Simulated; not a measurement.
# The energy per atom of O2 molecule

Aim: the relaxed structure and energy per atom of O2 molecule, a reference for formation energies.

Method: plane-wave PAW DFT, B3LYP; relaxation of a reference phase for chemical potentials; PAW set soft_1.

## Step 1: Starting point

The cell holds 2 atoms: 2 O. Its edges and angles: a = 12.000 Å, b = 12.500 Å, c = 13.000 Å, α = 90.0°, β = 90.0°, γ = 90.0°. Vacuum lies along a, b and c.

## Step 2: Reference phase

The atoms that the input leaves free are moved downhill until their forces fall under the threshold; the cell stays fixed.

O.b3lyp/input.yaml

```yaml
crystal:
  lattice:
    - [12.0, 0.0, 0.0]
    - [0.0, 12.5, 0.0]
    - [0.0, 0.0, 13.0]
  atoms:
    - { symbol: O, position: [0.45, 0.47, 0.4534263286], spin: 1.0 }
    - { symbol: O, position: [0.45, 0.47, 0.5465736714], spin: 1.0 }
magnetization:
  spin_polarized: true
  initial_magnetization: 2
  spin_locking: { lock_magnetization: hard }
basis:
  ecutwfc: 420
  xc_grid: 2
hamiltonian:
  xc: b3lyp
  pseudopotentials: { kind: paw, paw: { folder: soft_1 } }
kpoints:
  mp_grid: { grid: [1, 1, 1] }
scf:
  occupations: { method: fixed }
  max_iter: 150
output:
  forces: true
relax:
  f_tol: 0.01
  max_steps: 60
checkpoint:
  write: "../O.b3lyp.run"
  compress: false
  write_wavefunctions: false
  write_every: 100000
```

Launch:

```bash
> dft run input.yaml --threads 4 --pin off --max-ram 13189MiB --backend cpu --events-out ev --progress --plain --runs-dir out
```

Numbers of over 12 decimals in the logs are rounded to 6 here.

The log of the run:

```text
[... repeated set-up lines and file paths are left out, and long positions are rounded to six places ...]
Engine: dft, aarch64-unknown-linux-gnu
Pseudopotentials: kind: paw
Pseudopotential: O, paw, valence charge 6, recommended cutoff 420 eV (normal), soft_1/O.paw
Functional definition: B3LYP
  parameter a0 = 0.2
  parameter ax = 0.72
  parameter ac = 0.81
  exchange = (1 - a0 - ax)*slater_x + ax*b88_x + a0*exact_x
  correlation = (1 - ac)*vwn_rpa_c + ac*lyp_c
davidson cushion auto → on  (no smearing: the cushion is to keep the highest requested band from converging to the state above it; pin scf.eigensolver.cushion to override)
Crystal: 2 atoms, lattice volume = 1950.000 Å³
Basis set: ecut = 420 eV, 38063 PW (Γ), exchange–correlation on 162×180×180 points (8 copies of the dense FFT grid, shifted against one another)
Bands: 11, of which v1, the nominal top of the filled ones, is band 6 counted from 1 (5 counted from 0)
Symmetry: 8 space group operations
Space group: Pmmm (ITA 47), of the structure as read, at distance tolerance 1.2e-4 Å
Magnetic group: BNS 47.249 (UNI 347), of the structure as read, at distance tolerance 1.2e-4 Å
k-points: 1
Non-local potential: O, projectors of the file, l = 0: 2, l = 1: 2, l = 2: 1
PAW form: soft (Blöchl's): semilocal exchange-correlation on the pseudo side does not see the compensation charge
PAW frozen core: O, regenerated for the run's functional, and the local potential with it (the file was generated under x = pbe(κ = 0.804, μ = 0.219515), c = pbe(β = 0.066725))
PAW one-centre angular grid: O, 110 points (default); XC on 64 Gauss nodes
Initial density: superposition of atomic densities (neutral atoms: chi_scale 0, normalization atom)
Starting moments: Σ|m| = 2 μB on 2 of 2 sites
Initial wavefunctions: pseudopotential atomic-orbital guess
Functional: x = 0.1 slater + 0.9 b88, c = 0.19 vwn_rpa + 0.81 lyp, warm-up for x = 0.08 slater + 0.72 b88 + 0.2 exact, c = 0.19 vwn_rpa + 0.81 lyp
iter 1 solved again at ethr=5.58e-3 eV; its pass at ethr=1.00e-1 eV (dr2=6.70e-1 eV) is discarded
SCF iter   1: F=—  HF=-1133.756880 eV  |F-HF|=—  |Δ(HF+E_count)|=         —  Δρ=8.84e-3 (↑8.84e-3 ↓4.50e-3)  dr2=6.50e-1  dr2_m=5.13e-1  M=2.000 μB ∫|m|=2.015 μB  β_m=0.30  ethr=5.58e-3  ⟨swp⟩=9.5  Hψ=193  notcnv=0
preconditioner: auto → none  [insulator: Δε(μ)=6.576 eV  Ē_g=10.970 eV  n_scr=56 (ndim 8)  ℏωp=2.4 eV  f_vac=0.953]
SCF iter   2: F=—  HF=-1133.717404 eV  |F-HF|=—  |Δ(HF+E_count)|=   3.95e-2  Δρ=5.76e-3 (↑5.76e-3 ↓3.17e-3)  dr2=2.04e-1  dr2_m=2.60e-1  M=2.000 μB ∫|m|=2.020 μB  β_m=0.55  ethr=5.41e-3  ⟨swp⟩=2.0  Hψ=52  notcnv=0
iter 3 solved again at ethr=6.47e-5 eV; its pass at ethr=1.70e-3 eV (dr2=7.76e-3 eV) is discarded
SCF iter   3: F=—  HF=-1133.831723 eV  |F-HF|=—  |Δ(HF+E_count)|=   1.14e-1  Δρ=1.09e-3 (↑1.09e-3 ↓7.70e-4)  dr2=8.90e-3  dr2_m=1.24e-2  M=2.000 μB ∫|m|=2.041 μB  β_m=0.63  ethr=6.47e-5  ⟨swp⟩=4.5  Hψ=141  notcnv=0  defer=6
SCF iter   4: F=—  HF=-1133.835833 eV  |F-HF|=—  |Δ(HF+E_count)|=   4.11e-3  Δρ=2.69e-4 (↑1.93e-4 ↓2.69e-4)  dr2=4.70e-4  dr2_m=8.56e-4  M=2.000 μB ∫|m|=2.046 μB  β_m=0.65  ethr=6.47e-5  ⟨swp⟩=4.0  Hψ=78  notcnv=0
SCF iter   5: F=—  HF=-1133.836402 eV  |F-HF|=—  |Δ(HF+E_count)|=   5.69e-4  Δρ=5.39e-5 (↑4.12e-5 ↓5.39e-5)  dr2=5.75e-5  dr2_m=1.59e-5  M=2.000 μB ∫|m|=2.048 μB  β_m=0.76  ethr=3.92e-6  ⟨swp⟩=6.5  Hψ=85  notcnv=0  defer=2
SCF iter   6: F=—  HF=-1133.836389 eV  |F-HF|=—  |Δ(HF+E_count)|=   1.30e-5  Δρ=1.69e-5 (↑1.69e-5 ↓1.15e-5)  dr2=4.92e-6  dr2_m=1.84e-6  M=2.000 μB ∫|m|=2.048 μB  β_m=0.83  ethr=4.79e-7  ⟨swp⟩=5.0  Hψ=85  notcnv=0  defer=2
SCF iter   7: F=—  HF=-1133.836388 eV  |F-HF|=—  |Δ(HF+E_count)|=   1.29e-6  Δρ=2.82e-6 (↑2.82e-6 ↓1.54e-6)  dr2=1.46e-7  dr2_m=3.66e-8  M=2.000 μB ∫|m|=2.048 μB  β_m=0.86  ethr=4.10e-8  ⟨swp⟩=5.5  Hψ=81  notcnv=0  defer=2
SCF iter   8: F=-1133.836388 eV  HF=-1133.836388 eV  |F-HF|=5.00e-12  |Δ(HF+E_count)|=   2.36e-8  Δρ=1.25e-7 (↑1.12e-7 ↓1.25e-7)  dr2=3.46e-10  dr2_m=1.08e-10  M=2.000 μB ∫|m|=2.048 μB  ethr=1.21e-9  ⟨swp⟩=6.0  Hψ=91  notcnv=0  defer=2
SCF 1 converged in 8 iterations: F = -1133.836388 eV  dr2 = 3.46e-10
  greatest PAW one-centre occupation: 0.880 electrons in one spin orbital (limit 2), on the O atom at site 1 (counted from 0), in its partial waves of l = 0
Initial density: handed on by an earlier stage of this run
Starting moments: Σ|m| = 2 μB on 2 of 2 sites; this step starts from the density that it was given
Initial wavefunctions: those handed on with the density
Functional: x = 0.08 slater + 0.72 b88 + 0.2 exact, c = 0.19 vwn_rpa + 0.81 lyp
Exchange kernel: α = 0.2000, full range, Wigner–Seitz truncation, v(0) = 5346.5315 eV·Å³, q-mesh 1×1×1, nearest image of the exchange supercell L = 12.00 Å, pair-density grid 81×81×90, without the augmentation charges, whose exchange is taken in its separable [...]
Frozen-core exchange: fock
iter 1 solved again at ethr=2.64e-5 eV; its pass at ethr=1.00e-1 eV (dr2=3.17e-3 eV) is discarded
SCF iter   1: F=—  HF=-1133.806642 eV  |F-HF|=—  |Δ(HF+E_count)|=         —  Δρ=6.00e-4 (↑2.95e-4 ↓6.00e-4)  dr2=2.93e-3  dr2_m=1.55e-3  M=2.000 μB ∫|m|=2.068 μB  β_m=0.30  ethr=2.64e-5  ⟨swp⟩=11.5  Hψ=185  notcnv=0
SCF iter   2: F=—  HF=-1133.808629 eV  |F-HF|=—  |Δ(HF+E_count)|=   1.99e-3  Δρ=4.62e-4 (↑2.35e-4 ↓4.62e-4)  dr2=1.31e-3  dr2_m=1.26e-3  M=2.000 μB ∫|m|=2.071 μB  β_m=0.65  ethr=2.33e-5  ⟨swp⟩=3.5  Hψ=61  notcnv=0
SCF iter   3: F=—  HF=-1133.808560 eV  |F-HF|=—  |Δ(HF+E_count)|=   6.86e-5  Δρ=5.23e-5 (↑5.23e-5 ↓1.36e-5)  dr2=2.14e-5  dr2_m=1.38e-5  M=2.000 μB ∫|m|=2.074 μB  β_m=0.68  ethr=1.09e-5  ⟨swp⟩=4.0  Hψ=71  notcnv=0  defer=1
SCF iter   4: F=—  HF=-1133.808572 eV  |F-HF|=—  |Δ(HF+E_count)|=   1.11e-5  Δρ=1.52e-5 (↑7.99e-6 ↓1.52e-5)  dr2=3.10e-6  dr2_m=1.31e-6  M=2.000 μB ∫|m|=2.074 μB  β_m=0.84  ethr=1.33e-7  ⟨swp⟩=7.0  Hψ=102  notcnv=0
SCF iter   5: F=—  HF=-1133.808571 eV  |F-HF|=—  |Δ(HF+E_count)|=   1.06e-7  Δρ=7.62e-6 (↑7.27e-6 ↓7.62e-6)  dr2=1.99e-6  dr2_m=2.11e-8  M=2.000 μB ∫|m|=2.074 μB  β_m=0.69  ethr=2.57e-8  ⟨swp⟩=4.0  Hψ=83  notcnv=0
iter 6 did not close the SCF: its close was put off for the exchange–correlation potential of the local minority spin (scf_convergence_deferred on its scf_iter line)
SCF iter   6: F=-1133.808570 eV  HF=-1133.808571 eV  |F-HF|=4.81e-7  |Δ(HF+E_count)|=   7.26e-7  Δρ=3.86e-6 (↑3.86e-6 ↓3.52e-6)  dr2=5.55e-7  dr2_m=2.78e-9  M=2.000 μB ∫|m|=2.074 μB  β_m=0.84  ethr=1.65e-8  ⟨swp⟩=2.0  Hψ=52  notcnv=0
iter 7 did not close the SCF: its close was put off until two iterations running show no level that it waits for move by more than its bar (scf_convergence_deferred on its scf_iter line)
SCF iter   7: F=-1133.808571 eV  HF=-1133.808571 eV  |F-HF|=3.61e-9  |Δ(HF+E_count)|=   1.67e-7  Δρ=4.77e-7 (↑4.73e-7 ↓4.77e-7)  dr2=5.27e-9  dr2_m=2.25e-10  M=2.000 μB ∫|m|=2.074 μB  β_m=0.92  ethr=4.62e-9  ⟨swp⟩=4.0  Hψ=68  notcnv=0
iter 8 did not close the SCF: its close was put off until two iterations running show no level that it waits for move by more than its bar (scf_convergence_deferred on its scf_iter line)
SCF iter   8: F=-1133.808571 eV  HF=-1133.808571 eV  |F-HF|=4.35e-10  |Δ(HF+E_count)|=   4.25e-9  Δρ=1.68e-7 (↑1.68e-7 ↓8.25e-8)  dr2=5.56e-10  dr2_m=4.79e-11  M=2.000 μB ∫|m|=2.074 μB  β_m=0.96  ethr=4.04e-11  ⟨swp⟩=5.0  Hψ=89  notcnv=0  defer=6
SCF iter   9: F=-1133.808571 eV  HF=-1133.808571 eV  |F-HF|=1.36e-12  |Δ(HF+E_count)|=  2.13e-10  Δρ=1.73e-8 (↑1.73e-8 ↓1.07e-8)  dr2=2.90e-12  dr2_m=1.26e-12  M=2.000 μB ∫|m|=2.074 μB  ethr=4.58e-12  ⟨swp⟩=6.5  Hψ=89  notcnv=0
SCF 2 converged in 9 iterations: F = -1133.808571 eV  dr2 = 2.90e-12
hybrid outer 1: dexx = +3.207e-3 eV, tail = 3.40e-6 eV
SCF iter   1: F=—  HF=-1133.808581 eV  |F-HF|=—  |Δ(HF+E_count)|=         —  Δρ=2.13e-6 (↑2.13e-6 ↓1.18e-6)  dr2=4.00e-8  dr2_m=1.53e-8  M=2.000 μB ∫|m|=2.074 μB  β_m=0.30  ethr=1.42e-7  ⟨swp⟩=3.0  Hψ=58  notcnv=0
SCF iter   2: F=—  HF=-1133.808581 eV  |F-HF|=—  |Δ(HF+E_count)|=   4.52e-8  Δρ=1.23e-6 (↑1.23e-6 ↓9.58e-7)  dr2=1.34e-8  dr2_m=7.89e-9  M=2.000 μB ∫|m|=2.074 μB  β_m=0.45  ethr=3.25e-10  ⟨swp⟩=5.5  Hψ=79  notcnv=0
SCF iter   3: F=-1133.808581 eV  HF=-1133.808581 eV  |F-HF|=5.29e-10  |Δ(HF+E_count)|=   4.17e-9  Δρ=4.62e-7 (↑4.62e-7 ↓3.59e-7)  dr2=1.39e-9  dr2_m=1.49e-9  M=2.000 μB ∫|m|=2.074 μB  ethr=1.10e-10  ⟨swp⟩=4.0  Hψ=63  notcnv=0
SCF 3 converged in 3 iterations: F = -1133.808581 eV  dr2 = 1.39e-9
  Residual-converged pass: ⟨swp⟩=3.0  Hψ=50  notcnv=0  max |occ|·‖R‖ = 7.5e-7 eV (tolerance 8.9e-7 eV)  dr2=1.42e-9  dr2_m=1.52e-9  dr2_onsite=1.29e-10  max |Δocc| = 0.0e0
hybrid outer 2: dexx = +3.508e-8 eV, tail = 6.65e-9 eV, Δε = 7.71e-4 eV (about 3.81e-5 eV left of the loop's levels), ΔF = 3.20e-3 eV/Å (tail 5.54e-4)
this state was not tested for a lower state beside it, because the functional holds exact exchange (a hybrid, or Hartree-Fock), whose exchange loop this test does not read (fock_operator); [...]
relax step   1: F+E_penalty+E_count = -1133.80858112 eV  Δ(F+E_penalty+E_count) = +0.000e0 eV  max|allowed force component| = 8.324e-1 eV/Å  Δτ_max = 0.0000 Å  (20 SCF iters, accepted)
[... the SCF cycles and remarks between the steps are left out from here to the last step ...]
relax step   2: F+E_penalty+E_count = -1133.81292822 eV  Δ(F+E_penalty+E_count) = -4.347e-3 eV  max|allowed force component| = 2.194e-1 eV/Å  Δτ_max = 0.0041 Å  (6 SCF iters, dr2 threshold 4.33e-5 eV, accepted)
relax step   3: F+E_penalty+E_count = -1133.81324349 eV  Δ(F+E_penalty+E_count) = -3.153e-4 eV  max|allowed force component| = 4.949e-3 eV/Å  Δτ_max = 0.0015 Å  (7 SCF iters, dr2 threshold 3.01e-6 eV, accepted)
iter 1 solved again at ethr=3.57e-11 eV; its pass at ethr=1.00e-1 eV (dr2=4.29e-9 eV) is discarded
SCF iter   1: F=—  HF=-1133.813243 eV  |F-HF|=—  |Δ(HF+E_count)|=         —  Δρ=8.85e-7 (↑8.85e-7 ↓5.53e-7)  dr2=4.93e-9  dr2_m=8.15e-9  M=2.000 μB ∫|m|=2.073 μB  β_m=0.30  ethr=3.57e-11  ⟨swp⟩=11.5  Hψ=146  notcnv=0
SCF iter   2: F=-1133.813243 eV  HF=-1133.813243 eV  |F-HF|=6.73e-10  |Δ(HF+E_count)|=  1.91e-10  Δρ=6.23e-7 (↑6.23e-7 ↓4.09e-7)  dr2=1.70e-9  dr2_m=4.36e-9  M=2.000 μB ∫|m|=2.073 μB  ethr=3.57e-11  ⟨swp⟩=4.0  Hψ=57  notcnv=0  defer=1
SCF 8 converged in 2 iterations: F = -1133.813243 eV  dr2 = 1.70e-9
  Residual-converged pass: ⟨swp⟩=2.0  Hψ=40  notcnv=0  max |occ|·‖R‖ = 5.8e-6 eV (tolerance 6.7e-6 eV)  dr2=1.58e-9  dr2_m=4.35e-9  dr2_onsite=2.75e-10  max |Δocc| = 0.0e0
hybrid outer 1: dexx = +1.140e-10 eV, tail = 1.27e-8 eV
SCF iter   1: F=—  HF=-1133.813243 eV  |F-HF|=—  |Δ(HF+E_count)|=         —  Δρ=6.19e-7 (↑6.19e-7 ↓4.15e-7)  dr2=1.51e-9  dr2_m=4.40e-9  M=2.000 μB ∫|m|=2.073 μB  β_m=0.30  ethr=5.29e-10  ⟨swp⟩=2.0  Hψ=52  notcnv=0
SCF iter   2: F=—  HF=-1133.813243 eV  |F-HF|=—  |Δ(HF+E_count)|=  5.03e-10  Δρ=4.26e-7 (↑4.26e-7 ↓3.10e-7)  dr2=4.74e-10  dr2_m=2.30e-9  M=2.000 μB ∫|m|=2.073 μB  β_m=0.62  ethr=1.26e-11  ⟨swp⟩=4.0  Hψ=64  notcnv=0  defer=2
iter 3 solved again at ethr=1.00e-12 eV; its pass at ethr=3.95e-12 eV (dr2=1.55e-11 eV) is discarded
SCF iter   3: F=-1133.813243 eV  HF=-1133.813243 eV  |F-HF|=2.27e-12  |Δ(HF+E_count)|=  9.85e-10  Δρ=5.10e-8 (↑3.25e-8 ↓5.10e-8)  dr2=1.60e-11  dr2_m=2.69e-11  M=2.000 μB ∫|m|=2.073 μB  ethr=1.00e-12  ⟨swp⟩=3.0  Hψ=145  notcnv=0
SCF 9 converged in 3 iterations: F = -1133.813243 eV  dr2 = 1.60e-11
  Residual-converged pass: ⟨swp⟩=2.0  Hψ=38  notcnv=0  max |occ|·‖R‖ = 1.9e-7 eV (tolerance 3.8e-7 eV)  dr2=1.67e-11  dr2_m=2.67e-11  dr2_onsite=1.90e-12  max |Δocc| = 0.0e0
hybrid outer 2: dexx = +8.664e-11 eV, tail = 8.95e-11 eV, Δε = 7.71e-5 eV (about 1.72e-5 eV left of the loop's levels), ΔF = 1.33e-6 eV/Å (tail 3.47e-4)
this state was not tested for a lower state beside it, because the functional holds exact exchange (a hybrid, or Hartree-Fock), whose exchange loop this test does not read (fock_operator); [...]
relax step   4: F+E_penalty+E_count = -1133.81324349 eV  Δ(F+E_penalty+E_count) = -2.053e-9 eV  max|allowed force component| = 4.607e-3 eV/Å  Δτ_max = 0.0000 Å  (5 SCF iters, accepted)
hybrid SCF converged: 2 outer / 5 inner (+0 warm-up), last move |dexx| = 8.66e-11 eV, tail = 8.95e-11 eV
Magnetization: 2.0000 μB (7.0000 up, 5.0000 down)
Absolute magnetization: 2.0725 μB (∫|ρ↑−ρ↓|, with the PAW one-centre terms)
Spin contamination: 0.0093 ħ² per cell (⟨S²⟩ above its minimum at these occupations)
Per-site moments (μB) at R_I (Å): [(0.570775, 0.494914), (0.570775, 0.494914)]
Free energy (F): -1133.813243 eV
Harris-Foulkes:  -1133.813243 eV  (|F-HF|=2.27e-12)
Internal energy: -1133.813243 eV  (E = F + TS)
E sigma→0 (E₀):  -1133.813243 eV
Fermi energy:    -8.540107 (↑ -8.540107, ↓ -12.837557) eV
--- Per-component energies (eV) ---
  E_band       = -217.043435
  E_kinetic    = 329.312876
  E_local      = -2234.135996  (includes V_loc(G=0)·N_el)
  E_nonlocal   = 106.725216
  E_hartree    = 933.388739
  E_xc         = -113.453784
  E_vxc        = -143.730165  (∫ρ·V_xc dr)
  E_exx        = -34.051848  (= α·E_x^exact, valence–valence)
  E_paw        = -319.238654  (= ΣΔE_a)
  E_vpaw       = -73.890711  (= ΣTr[D̂ρ^β])
  E_aug_tail   = 0.001506  (compensation charges beyond the density's cutoff)
  E_ewald      = 197.659576
  E_core_change = -0.020875  (= ΣΔE_core)
  E_smearing   = -0.000000  (= −TS)
  E_closure    = -0.000000  (closes the sum)
  Σ components = -1133.813243   (vs F -1133.813243, Δ=0.00e0)
--- Forces (eV/Å), atoms counted from 1 ---
  atom   1  O      0.00000000     0.00000000    -0.00460668
  atom   2  O      0.00000000     0.00000000     0.00460668
  max |Σ_I F_I| component: 4.14e-25 eV/Å
--- Band table (eV) ---
  k-point 0 ↑: bands = ["-35.8868", "-22.9777", "-15.6009", "-15.6009", "-15.2182", "-8.5401", "-8.5401", "-0.1240", "0.7004"]
  k-point 0 ↓: bands = ["-34.3625", "-20.5269", "-14.1141", "-12.8376", "-12.8376", "-3.2828", "-3.2828", "-0.0977", "0.7364"]
  guard bands above this table: 2 of the run's 11 bands. The solve was not asked for them (output.publish_guard_bands: true or output.eigenvalues: true publishes all)
--- Relaxed structure (4 steps of the walk, 4 accepted, 0 SCFs on fresh bases) ---
  F+E_penalty+E_count = -1133.81324349 eV   max|allowed force component| = 4.607e-3 eV/Å
  atoms:
    - { symbol: O, position: [0.45, 0.470000, 0.453854] }
    - { symbol: O, position: [0.45, 0.470000, 0.546146] }
```

Run time: 46 s. Hardware: 4 threads of Arm Neoverse V1, shared host; peak memory 1.5 GiB.

The steps of the relaxation:

```csv
step,energy less that of the first step (eV),largest force component (eV/Å)
1,0.0000,0.8324
2,-0.0043,0.2194
3,-0.0047,0.0049
4,-0.0047,0.0046
```

Forces are held to the 8 operations that the run works with; a distortion that breaks them can't arise in this run.

The relaxed structure:

```
O
1.0
    12.00000    0.00000    0.00000
     0.00000   12.50000    0.00000
     0.00000    0.00000   13.00000
O
2
Direct
  0.45000 0.47000 0.45385
  0.45000 0.47000 0.54615
```

This step gave:

```yaml
total_moment: 2 μB
integral_of_the_absolute_spin_density: 2.072 μB
site_moments: 0.5708, 0.5708 μB
spin_contamination: 0.009273
energy_per_atom_on_the_program_s_zero: -566.9066 eV
```

Site moment by atom:

```csv
atom,site moment (μB)
O1,0.571
O2,0.571
```

The relaxation ends 2.3 meV an atom lower, with a largest force component of 0.0046 eV/Å.

## Step 3: What came out

```
bond length           : 1.200 Å
total moment per atom : 1.00 μB
```

What this shows: First to last step the energy falls by 0.005 eV; the largest move, 0.006 Å, is that of O1 and 1 other atom alike. The energy per atom is on the program's own zero and has a meaning only in differences between runs alike.

[Logs are printed without paths, hosts, clocks, repeated set-up lines and the standing remarks that a program may print on its own settings, such as how far it seeks lower states.]

[Elemental Th, Pa, Ac and Ra were run at their measured lattice, without relaxation.]

[Hosts, paths, dates, database ids (printed as entryN), source tags and the programs' standing remarks are cut or masked in the printed files.]
